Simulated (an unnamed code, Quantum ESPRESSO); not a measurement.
# MnPt (P4/mmm): electron–phonon coupling with Quantum ESPRESSO

Wanted: phonons, linewidths and couplings of MnPt (P4/mmm) from a second program. The first relaxation steps of the session are not shown, so no cell shown is the starting entry, unless a step says so.

Calculated with the unnamed code and Quantum ESPRESSO 7.5; DFT PBEsol, scalar-relativistic, plane waves, PAW, in the first sound run; inputs show where later runs differ.

## Step 1: The cell after earlier relaxation steps

It takes space group P4/mmm (No. 123, tetragonal). The conventional cell has a = 2.852 Å, b = 2.852 Å, c = 3.525 Å, α = 90.00°, β = 90.00°, γ = 90.00°. Nearest to Mn lie 8 Pt at 2.68 Å and 4 Mn at 2.85 Å. Pt has 8 Mn at 2.68 Å and 4 Pt at 2.85 Å nearest. Farther neighbours are not listed.

## Step 2: Tight relaxation

Residual forces and stress shift phonon frequencies, so the cell is relaxed again, with tight thresholds and the mesh and smearing of this input. Earlier relaxation steps are not shown.

input.yaml reads:

```yaml
crystal:
  lattice:
    - [2.8522324007, 0.0, 0.0]
    - [0.0, 2.8522324007, 0.0]
    - [0.0, 0.0, 3.5252539959]
  atoms:
    - { symbol: Mn, position: [0.0, 0.0, 0.0], spin: 4.03 }
    - { symbol: Pt, position: [0.5, 0.5, 0.5], spin: 0.46 }
kpoints:
  mp_grid: { grid: [10, 10, 8] }
hamiltonian:
  xc: pbesol
scf:
  occupations: { method: gaussian, width: 0.15 }
output:
  forces: true
  stress: true
  eigenvalues: true
  populations: true
magnetization:
  spin_polarized: true
relax:
  adjacent_minimum: "off"
  f_tol: 0.001
  max_steps: 60
  cell: { stress_tol: 0.01 }
```

Started as:

```console
$ dft run input.yaml --threads 4 --pin off --max-ram 8192MiB --backend cpu --events-out ev --progress --plain --runs-dir out
```

Numbers of over 12 decimals in the logs are rounded to 6 here.

Output:

```text
[the first part of the log is left out]
  E_ewald      = -4680.874948
  E_core_change = 0.456631  (= ΣΔE_core)
  E_smearing   = -0.011494  (= −TS)
  E_closure    = 0.000000  (closes the sum)
  Σ components = -16253.035588   (vs F -16253.035588, Δ=0.00e0)
--- Forces (eV/Å), atoms counted from 1 ---
  atom   1  Mn     0.00000000     0.00000000     0.00000000
  atom   2  Pt    -0.00000000    -0.00000000     0.00000000
  max |Σ_I F_I| component: 1.87e-29 eV/Å
--- Stress (GPa, compression-positive) ---
        0.003352       0.000000       0.000000
        0.000000       0.003352       0.000000
        0.000000       0.000000       0.000764
  P = ⅓ Tr σ = 0.0025 GPa (0.025 kbar)
--- Band table (eV; the first three rows and the last of 210) ---
  k-point 0 ↑: bands = ["-78.8330", "-60.8821", "-33.0080", "-32.9775", "-32.9775", "-29.7317", "-29.7006", "-29.7006", "10.2462", "13.6010", "13.7168", "16.3755", "16.3755", "17.3968", "17.5862", "18.5973", "19.4229", "19.7623", "19.7623", "23.3637", "29.7419", "29.7419", "31.1748"]
  k-point 1 ↑: bands = ["-78.8330", "-60.8821", "-33.0086", "-32.9769", "-32.9769", "-29.7349", "-29.7012", "-29.7012", "10.4709", "13.7058", "13.8014", "16.4430", "16.4430", "17.2650", "17.6495", "18.5252", "19.3455", "19.5247", "19.5247", "22.3301", "30.2366", "30.2366", "32.4455"]
  k-point 2 ↑: bands = ["-78.8329", "-60.8820", "-33.0101", "-32.9755", "-32.9755", "-29.7426", "-29.7025", "-29.7025", "11.1026", "13.9674", "14.0347", "16.6469", "16.6469", "16.9192", "17.8321", "18.3208", "18.9491", "18.9491", "19.1290", "20.3611", "31.5640", "31.5640", "34.8312"]
  k-point 104 ↓: bands = ["-78.5628", "-56.8851", "-32.8254", "-32.8254", "-32.6929", "-25.8931", "-25.8931", "-25.8333", "14.4120", "15.2307", "15.2307", "18.3346", "18.4956", "18.9113", "18.9113", "20.0950", "21.9673", "22.8180", "26.7023", "27.7946", "27.7946", "28.8758", "29.2147"]
--- Relaxed structure (2 steps of the walk, 2 accepted, 1 SCFs on fresh bases) ---
  F+E_penalty+E_count = -16253.03558770 eV   max|allowed force component| = 9.565e-30 eV/Å   (the final SCF, on the basis selected at the relaxed cell)
  cell:  # Å, volume = 28.6783 Å³
    - [2.852396, 0, 0.0]
    - [0, 2.852396, 0.0]
    - [0.0, 0.0, 3.524792]
  atoms:
    - { symbol: Mn, position: [0.0, 0, 0.0] }
    - { symbol: Pt, position: [0.5, 0.5, 0.500000] }
--- Löwdin populations: 2 sites ---
  site symbol       q [e]    m [muB]
     0     Mn     14.5316     3.8359
     1     Pt     18.0867     0.4001
  spilling = 0.011566 (of n_electrons = 33.000000)
```

Wall time 7.1 s (4 threads of Arm Neoverse V2, shared host); peak memory 0.41 GiB.

Little changed from the start: no atom moved by 0.005 Å and no cell edge by 0.1 %.

Numbers from this step:

- magnetization: 4.189 μB
- absolute magnetization: 4.251 μB
- site moments: 3.667, 0.4134 μB
- pressure: 0.002490 GPa
- volume per atom: 14.34 Å³
- metallic on mesh: yes
- gap on the k-mesh: 0 eV

The largest force is now zero by symmetry and the largest stress component 0.0034 GPa.

## Step 3: Ground state with pw.x

ph.x needs a tightly converged ground state on the same k mesh; the cell is that of the step before.

This step: DFT PBEsol, scalar-relativistic, plane waves, GBRV ultrasoft pseudopotentials (Quantum ESPRESSO 7.5).

pw.in reads:

```
&control
   calculation = 'scf'
   prefix = 'x'
   outdir = './tmp'
   pseudo_dir = './pseudo'
   tprnfor = .true.
   tstress = .true.
/
&system
   ibrav = 6
   celldm(1) = 5.39024813
   celldm(3) = 1.23573016
   nat = 2
   ntyp = 2
   ecutwfc = 52.0
   ecutrho = 416.0
   occupations = 'smearing'
   smearing = 'mv'
   degauss = 0.01469973
   nbnd = 26
   nspin = 2
   starting_magnetization(1) = 0.269
   starting_magnetization(2) = 0.028
/
&electrons
   conv_thr = 1.0d-11
   mixing_beta = 0.5
/
ATOMIC_SPECIES
 Mn     54.9380  Mn.upf
 Pt    195.0840  Pt.upf
ATOMIC_POSITIONS crystal
 Mn     0.000000000   0.000000000   0.000000000
 Pt     0.500000000   0.500000000   0.500000000
K_POINTS automatic
 8 8 6 0 0 0
```

Started as:

```console
$ OMP_NUM_THREADS=1 mpirun -n 4 pw.x -nk 4 -in pw.in > pw.x.log
```

Output:

```text
Program PWSCF v.7.5

     This program is part of the open-source Quantum ESPRESSO suite
     for quantum simulation of materials; please cite
         "P. Giannozzi et al., J. Phys.:Condens. Matter 21 395502 (2009);
         "P. Giannozzi et al., J. Phys.:Condens. Matter 29 465901 (2017);
         "P. Giannozzi et al., J. Chem. Phys. 152 154105 (2020);
     in publications or presentations arising from this work. More details at

     G-vector sticks info
     --------------------
     sticks:   dense  smooth     PW     G-vecs:    dense   smooth      PW
     Sum         973     489    149                27719     9807    1749

     Using Slab Decomposition

     bravais-lattice index     =            6
     lattice parameter (alat)  =       5.3902  a.u.
     unit-cell volume          =     193.5307 (a.u.)^3
     number of atoms/cell      =            2
     number of atomic types    =            2
     number of electrons       =        31.00
     number of Kohn-Sham states=           26
     kinetic-energy cutoff     =      52.0000  Ry
     charge density cutoff     =     416.0000  Ry
     scf convergence threshold =      1.0E-11
     mixing beta               =       0.5000
     number of iterations used =            8  plain     mixing
     Exchange-correlation= SLA  PW   PSX  PSC
                           (   1   4  10   8   0   0   0)

     celldm(1)=   5.390248  celldm(2)=   0.000000  celldm(3)=   1.235730
     celldm(4)=   0.000000  celldm(5)=   0.000000  celldm(6)=   0.000000

     crystal axes: (cart. coord. in units of alat)
               a(1) = (   1.000000   0.000000   0.000000 )
               a(2) = (   0.000000   1.000000   0.000000 )
               a(3) = (   0.000000   0.000000   1.235730 )

     reciprocal axes: (cart. coord. in units 2 pi/alat)
               b(1) = (  1.000000  0.000000  0.000000 )
               b(2) = (  0.000000  1.000000  0.000000 )
               b(3) = (  0.000000  0.000000  0.809238 )

     PseudoPot. # 1 for Mn read from file:
     ./pseudo/Mn.upf
     Pseudo is Ultrasoft + core correction, Zval = 15.0
     Using radial grid of  859 points,  6 beta functions with:
                l(1) =   0
                l(2) =   0
                l(3) =   1
                l(4) =   1
                l(5) =   2
                l(6) =   2
     Q(r) pseudized with  8 coefficients,  rinner =    0.950   0.950   0.950
                                                       0.950   0.950

     PseudoPot. # 2 for Pt read from file:
     ./pseudo/Pt.upf
     Pseudo is Ultrasoft + core correction, Zval = 16.0
     Using radial grid of  985 points,  6 beta functions with:
                l(1) =   0
                l(2) =   0
                l(3) =   1
                l(4) =   1
                l(5) =   2
                l(6) =   2
     Q(r) pseudized with  8 coefficients,  rinner =    1.300   1.300   1.300
                                                       1.300   1.300

     atomic species   valence    mass     pseudopotential
     Mn               15.00    54.93800     Mn( 1.00)
     Pt               16.00   195.08400     Pt( 1.00)

     Starting magnetic structure
     atomic species   magnetization
     Mn              0.269
     Pt              0.028

     16 Sym. Ops., with inversion, found

   Cartesian axes

     site n.     atom                  positions (alat units)
         1        Mn     tau(   1) = (   0.0000000   0.0000000   0.0000000  )
         2        Pt     tau(   2) = (   0.5000000   0.5000000   0.6178651  )

     number of k points=    60  Marzari-Vanderbilt smearing, width (Ry)=  0.0147
                       cart. coord. in units 2pi/alat
        k(    1) = (   0.0000000   0.0000000   0.0000000), wk =   0.0026042
        k(    2) = (   0.0000000   0.0000000   0.1348730), wk =   0.0052083
        k(    3) = (   0.0000000   0.0000000   0.2697461), wk =   0.0052083
        k(    4) = (   0.0000000   0.0000000  -0.4046191), wk =   0.0026042
        k(    5) = (   0.0000000   0.1250000   0.0000000), wk =   0.0104167
        k(    6) = (   0.0000000   0.1250000   0.1348730), wk =   0.0208333
        k(    7) = (   0.0000000   0.1250000   0.2697461), wk =   0.0208333
        k(    8) = (   0.0000000   0.1250000  -0.4046191), wk =   0.0104167
        k(    9) = (   0.0000000   0.2500000   0.0000000), wk =   0.0104167
        k(   10) = (   0.0000000   0.2500000   0.1348730), wk =   0.0208333
        k(   11) = (   0.0000000   0.2500000   0.2697461), wk =   0.0208333
        k(   12) = (   0.0000000   0.2500000  -0.4046191), wk =   0.0104167
        k(   13) = (   0.0000000   0.3750000   0.0000000), wk =   0.0104167
        k(   14) = (   0.0000000   0.3750000   0.1348730), wk =   0.0208333
        k(   15) = (   0.0000000   0.3750000   0.2697461), wk =   0.0208333
        k(   16) = (   0.0000000   0.3750000  -0.4046191), wk =   0.0104167
[...]
k(   53) = (   0.3750000  -0.5000000   0.0000000), wk =   0.0104167
        k(   54) = (   0.3750000  -0.5000000   0.1348730), wk =   0.0208333
        k(   55) = (   0.3750000  -0.5000000   0.2697461), wk =   0.0208333
        k(   56) = (   0.3750000  -0.5000000  -0.4046191), wk =   0.0104167
        k(   57) = (  -0.5000000  -0.5000000   0.0000000), wk =   0.0026042
        k(   58) = (  -0.5000000  -0.5000000   0.1348730), wk =   0.0052083
        k(   59) = (  -0.5000000  -0.5000000   0.2697461), wk =   0.0052083
        k(   60) = (  -0.5000000  -0.5000000  -0.4046191), wk =   0.0026042

     Dense  grid:    27719 G-vectors     FFT dimensions: (  36,  36,  45)

     Smooth grid:     9807 G-vectors     FFT dimensions: (  25,  25,  32)

     Check: negative core charge=   -0.000023
     Generating pointlists ...
     new r_m :   0.3873 (alat units)  2.0879 (a.u.) for type    1
     new r_m :   0.3873 (alat units)  2.0879 (a.u.) for type    2

     Initial potential from superposition of free atoms

     starting charge      29.9999, renormalised to      31.0000

     negative rho (up, down):  9.682E-02 9.172E-02
     Starting wfcs are   25 randomized atomic wfcs +    1 random wfcs

     Self-consistent Calculation

     iteration #  1     ecut=    52.00 Ry     beta= 0.50
     Davidson diagonalization with overlap
     ethr =  1.00E-02,  avg # of iterations =  4.8

     negative rho (up, down):  8.768E-02 8.430E-02

     total energy              =    -420.87704855 Ry
     estimated scf accuracy    <       2.33362268 Ry

     total magnetization       =     2.97 Bohr mag/cell
     absolute magnetization    =     3.02 Bohr mag/cell

     iteration #  2     ecut=    52.00 Ry     beta= 0.50
     Davidson diagonalization with overlap
     ethr =  7.53E-03,  avg # of iterations =  2.0

     negative rho (up, down):  8.932E-02 8.624E-02

     total energy              =    -421.20411128 Ry
     estimated scf accuracy    <       1.79660379 Ry

     total magnetization       =     3.72 Bohr mag/cell
     absolute magnetization    =     3.74 Bohr mag/cell

     iteration #  3     ecut=    52.00 Ry     beta= 0.50
     Davidson diagonalization with overlap
     ethr =  5.80E-03,  avg # of iterations =  1.6

     negative rho (up, down):  8.871E-02 8.577E-02

     total energy              =    -421.21757448 Ry
     estimated scf accuracy    <       3.72723947 Ry

     total magnetization       =     2.46 Bohr mag/cell
     absolute magnetization    =     2.54 Bohr mag/cell

     iteration #  4     ecut=    52.00 Ry     beta= 0.50
     Davidson diagonalization with overlap
     ethr =  5.80E-03,  avg # of iterations =  1.0

     negative rho (up, down):  8.866E-02 8.555E-02

     total energy              =    -421.66197603 Ry
     estimated scf accuracy    <       0.10803980 Ry

     total magnetization       =     3.99 Bohr mag/cell
     absolute magnetization    =     4.02 Bohr mag/cell

     iteration #  5     ecut=    52.00 Ry     beta= 0.50
     Davidson diagonalization with overlap
     ethr =  3.49E-04,  avg # of iterations =  1.5

     negative rho (up, down):  8.865E-02 8.489E-02

     total energy              =    -421.66699932 Ry
     estimated scf accuracy    <       0.01962385 Ry

     total magnetization       =     4.06 Bohr mag/cell
     absolute magnetization    =     4.11 Bohr mag/cell

     iteration #  6     ecut=    52.00 Ry     beta= 0.50
     Davidson diagonalization with overlap
     ethr =  6.33E-05,  avg # of iterations =  1.4

     negative rho (up, down):  8.898E-02 8.463E-02

     total energy              =    -421.66918962 Ry
     estimated scf accuracy    <       0.00289801 Ry

     total magnetization       =     4.20 Bohr mag/cell
     absolute magnetization    =     4.26 Bohr mag/cell

     iteration #  7     ecut=    52.00 Ry     beta= 0.50
     Davidson diagonalization with overlap
     ethr =  9.35E-06,  avg # of iterations =  2.2

     negative rho (up, down):  8.907E-02 8.458E-02

     total energy              =    -421.66949225 Ry
     estimated scf accuracy    <       0.00075026 Ry

     total magnetization       =     4.29 Bohr mag/cell
     absolute magnetization    =     4.35 Bohr mag/cell

     iteration #  8     ecut=    52.00 Ry     beta= 0.50
     Davidson diagonalization with overlap
     ethr =  2.42E-06,  avg # of iterations =  2.1

     negative rho (up, down):  8.908E-02 8.458E-02

     total energy              =    -421.66956820 Ry
     estimated scf accuracy    <       0.00003208 Ry

     total magnetization       =     4.31 Bohr mag/cell
     absolute magnetization    =     4.37 Bohr mag/cell

     iteration #  9     ecut=    52.00 Ry     beta= 0.50
     Davidson diagonalization with overlap
     ethr =  1.03E-07,  avg # of iterations =  1.4

     negative rho (up, down):  8.910E-02 8.458E-02

     total energy              =    -421.66957183 Ry
     estimated scf accuracy    <       0.00000321 Ry

     total magnetization       =     4.31 Bohr mag/cell
     absolute magnetization    =     4.37 Bohr mag/cell

     iteration # 10     ecut=    52.00 Ry     beta= 0.50
     Davidson diagonalization with overlap
     ethr =  1.04E-08,  avg # of iterations =  2.1

     negative rho (up, down):  8.910E-02 8.459E-02

     total energy              =    -421.66957273 Ry
     estimated scf accuracy    <       0.00000004 Ry

     total magnetization       =     4.31 Bohr mag/cell
     absolute magnetization    =     4.37 Bohr mag/cell

     iteration # 11     ecut=    52.00 Ry     beta= 0.50
     Davidson diagonalization with overlap
     ethr =  1.39E-10,  avg # of iterations =  3.3

     negative rho (up, down):  8.910E-02 8.459E-02

     total energy              =    -421.66957275 Ry
     estimated scf accuracy    <       0.00000004 Ry

     total magnetization       =     4.31 Bohr mag/cell
     absolute magnetization    =     4.37 Bohr mag/cell

     iteration # 12     ecut=    52.00 Ry     beta= 0.50
     Davidson diagonalization with overlap
     ethr =  1.14E-10,  avg # of iterations =  1.3

     negative rho (up, down):  8.910E-02 8.459E-02

     total energy              =    -421.66957276 Ry
     estimated scf accuracy    <          9.2E-10 Ry

     total magnetization       =     4.31 Bohr mag/cell
     absolute magnetization    =     4.37 Bohr mag/cell

     iteration # 13     ecut=    52.00 Ry     beta= 0.50
     Davidson diagonalization with overlap
     ethr =  2.98E-12,  avg # of iterations =  2.4

     negative rho (up, down):  8.910E-02 8.459E-02

     total energy              =    -421.66957276 Ry
     estimated scf accuracy    <          2.3E-11 Ry

     total magnetization       =     4.31 Bohr mag/cell
     absolute magnetization    =     4.37 Bohr mag/cell

     iteration # 14     ecut=    52.00 Ry     beta= 0.50
     Davidson diagonalization with overlap
     ethr =  1.00E-13,  avg # of iterations =  2.6

     negative rho (up, down):  8.910E-02 8.459E-02

     Magnetic moment per site  (integrated on atomic sphere of radius R)
     atom   1 (R=0.387)  charge= 13.5778  magn=  3.7425
     atom   2 (R=0.387)  charge= 13.7939  magn=  0.4503

     End of self-consistent calculation

     Number of k-points >= 100: set verbosity='high' to print the bands.

     the Fermi energy is    19.3862 ev

!    total energy              =    -421.66957276 Ry
     estimated scf accuracy    <          2.7E-12 Ry
     smearing contrib. (-TS)   =       0.00035176 Ry
     internal energy E=F+TS    =    -421.66992452 Ry

     The total energy is F=E-TS. E is the sum of the following terms:
     one-electron contribution =    -115.81857215 Ry
     hartree contribution      =      79.72276724 Ry
     xc contribution           =     -83.14259170 Ry
     ewald contribution        =    -302.43152791 Ry

     total magnetization       =     4.31 Bohr mag/cell
     absolute magnetization    =     4.37 Bohr mag/cell

     convergence has been achieved in  14 iterations

     negative rho (up, down):  8.910E-02 8.459E-02

     Forces acting on atoms (cartesian axes, Ry/au):

     atom    1 type  1   force =     0.00000000    0.00000000    0.00000000
     atom    2 type  2   force =     0.00000000    0.00000000    0.00000000

     Total force =     0.000000     Total SCF correction =     0.000000

     Computing stress (Cartesian axis) and pressure

     negative rho (up, down):  8.910E-02 8.459E-02
          total   stress  (Ry/bohr**3)                   (kbar)     P=        9.09
   0.00005250   0.00000000   0.00000000            7.72        0.00        0.00
   0.00000000   0.00005250   0.00000000            0.00        7.72        0.00
   0.00000000   0.00000000   0.00008033            0.00        0.00       11.82

     Writing all to output data dir ./tmp/x.save/ :
     XML data file, charge density, pseudopotentials, collected wavefunctions

   JOB DONE.
```

Numbers from this step:

```
pressure      : 0.9087 GPa
magnetization : 4.31 μB
```

With these potentials, mesh and smearing the cell is at 0.91 GPa.

(Continued in part 2 of 6.)

[Logs are printed without paths, hosts, clocks, repeated set-up lines and the standing remarks that a program may print on its own settings, such as how far it seeks lower states.]

[Hosts, paths, dates, database ids (printed as entryN), source tags and the programs' standing remarks are cut or masked in the printed files.]
